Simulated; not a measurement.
Records of electronic-structure calculations.

```
1T-VF2 monolayer in a perpendicular field
1.0
     2.65834    0.00000    0.00000
    -1.32917    2.30219    0.00000
     0.00000    0.00000   20.73020
F V
2 1
Direct
  0.66667 0.33333 0.43415
  0.33333 0.66667 0.56585
  0.00000 0.00000 0.50000
# method: plane-wave DFT, PBE-D3(BJ), built-in PAW (and 1 further level or step)
# program: unnamed code
# settings of one run: cutoff 420 eV, 18×18×1 k-mesh, smearing width 0.02585 eV, 1 layers, stack 1T-VF2 monolayer
# cost: 4 runs, 69 s in all on 2 threads of Arm Neoverse V2, shared host (the runs of this entry)
# notes: The program’s warnings: xc potential rough in thin density. The first relaxation ran with spin and lost its moment, and the later runs have none; other magnetic states were not tried.
# gap without field: none
# work function, upper face: 5.42 eV
# equivalent conductor thickness, atoms held: 3.25 Å
```

[Logs are printed without paths, hosts, clocks, repeated set-up lines and the standing remarks that a program may print on its own settings, such as how far it seeks lower states.]

[Hosts, paths, dates, database ids (printed as entryN), source tags and the programs' standing remarks are cut or masked in the printed files.]

[Maps of the electrostatic potential energy from the program leave out the sawtooth potential of an applied field or a dipole correction, so their vacuum need not be flat; planar profiles and work functions include it.]
